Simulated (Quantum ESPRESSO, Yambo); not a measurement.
An input for Quantum ESPRESSO 7.5 (GaN (honeycomb monolayer)):

```
&control
  calculation = 'nscf'
  prefix = 'x'
  outdir = 'o'
  pseudo_dir = 'pseudo'
/
&system
  ibrav = 0
  nat = 2
  ntyp = 2
  ecutwfc = 72.0
  nbnd = 175
  force_symmorphic = .true.
/
&electrons
  conv_thr = 1e-9
  electron_maxstep = 80
  diago_full_acc = .true.
  diago_thr_init = 5e-6
/
ATOMIC_SPECIES
  Ga 69.723 Ga.upf
  N 14.007 N.upf
CELL_PARAMETERS angstrom
  3.2128946041 -0.0000000000 0.0000000000
  -1.6064473020 2.7824483469 0.0000000000
  0.0000000000 0.0000000000 14.0000000000
ATOMIC_POSITIONS crystal
  Ga 0.3333333333 0.6666666667 0.5000398335
  N 0.6666666667 0.3333333333 0.4999601665
K_POINTS automatic
  9 9 1 0 0 0
```

```sh
OMP_NUM_THREADS=1 mpirun -n 4 pw.x -nk 4 -in pw.in > pw.out
```

**Question.** How long will it take on 4 MPI ranks of Arm Neoverse V1, shared host, and how much memory?

It took 44 s; on shared hardware allow 22 s to 87 s. Peak host memory was 0.74 GiB.

[Paths, hosts, dates, memory and timing lines, banners, echoed tables and standing remarks are left out of the program output.]

[Logs are printed without paths, hosts, clocks, repeated set-up lines and the standing remarks that a program may print on its own settings, such as how far it seeks lower states.]

[Runs of the session that timed out or met a known fault of the program may be left out.]

[Hosts, paths, dates, database ids (printed as entryN), source tags and the programs' standing remarks are cut or masked in the printed files.]
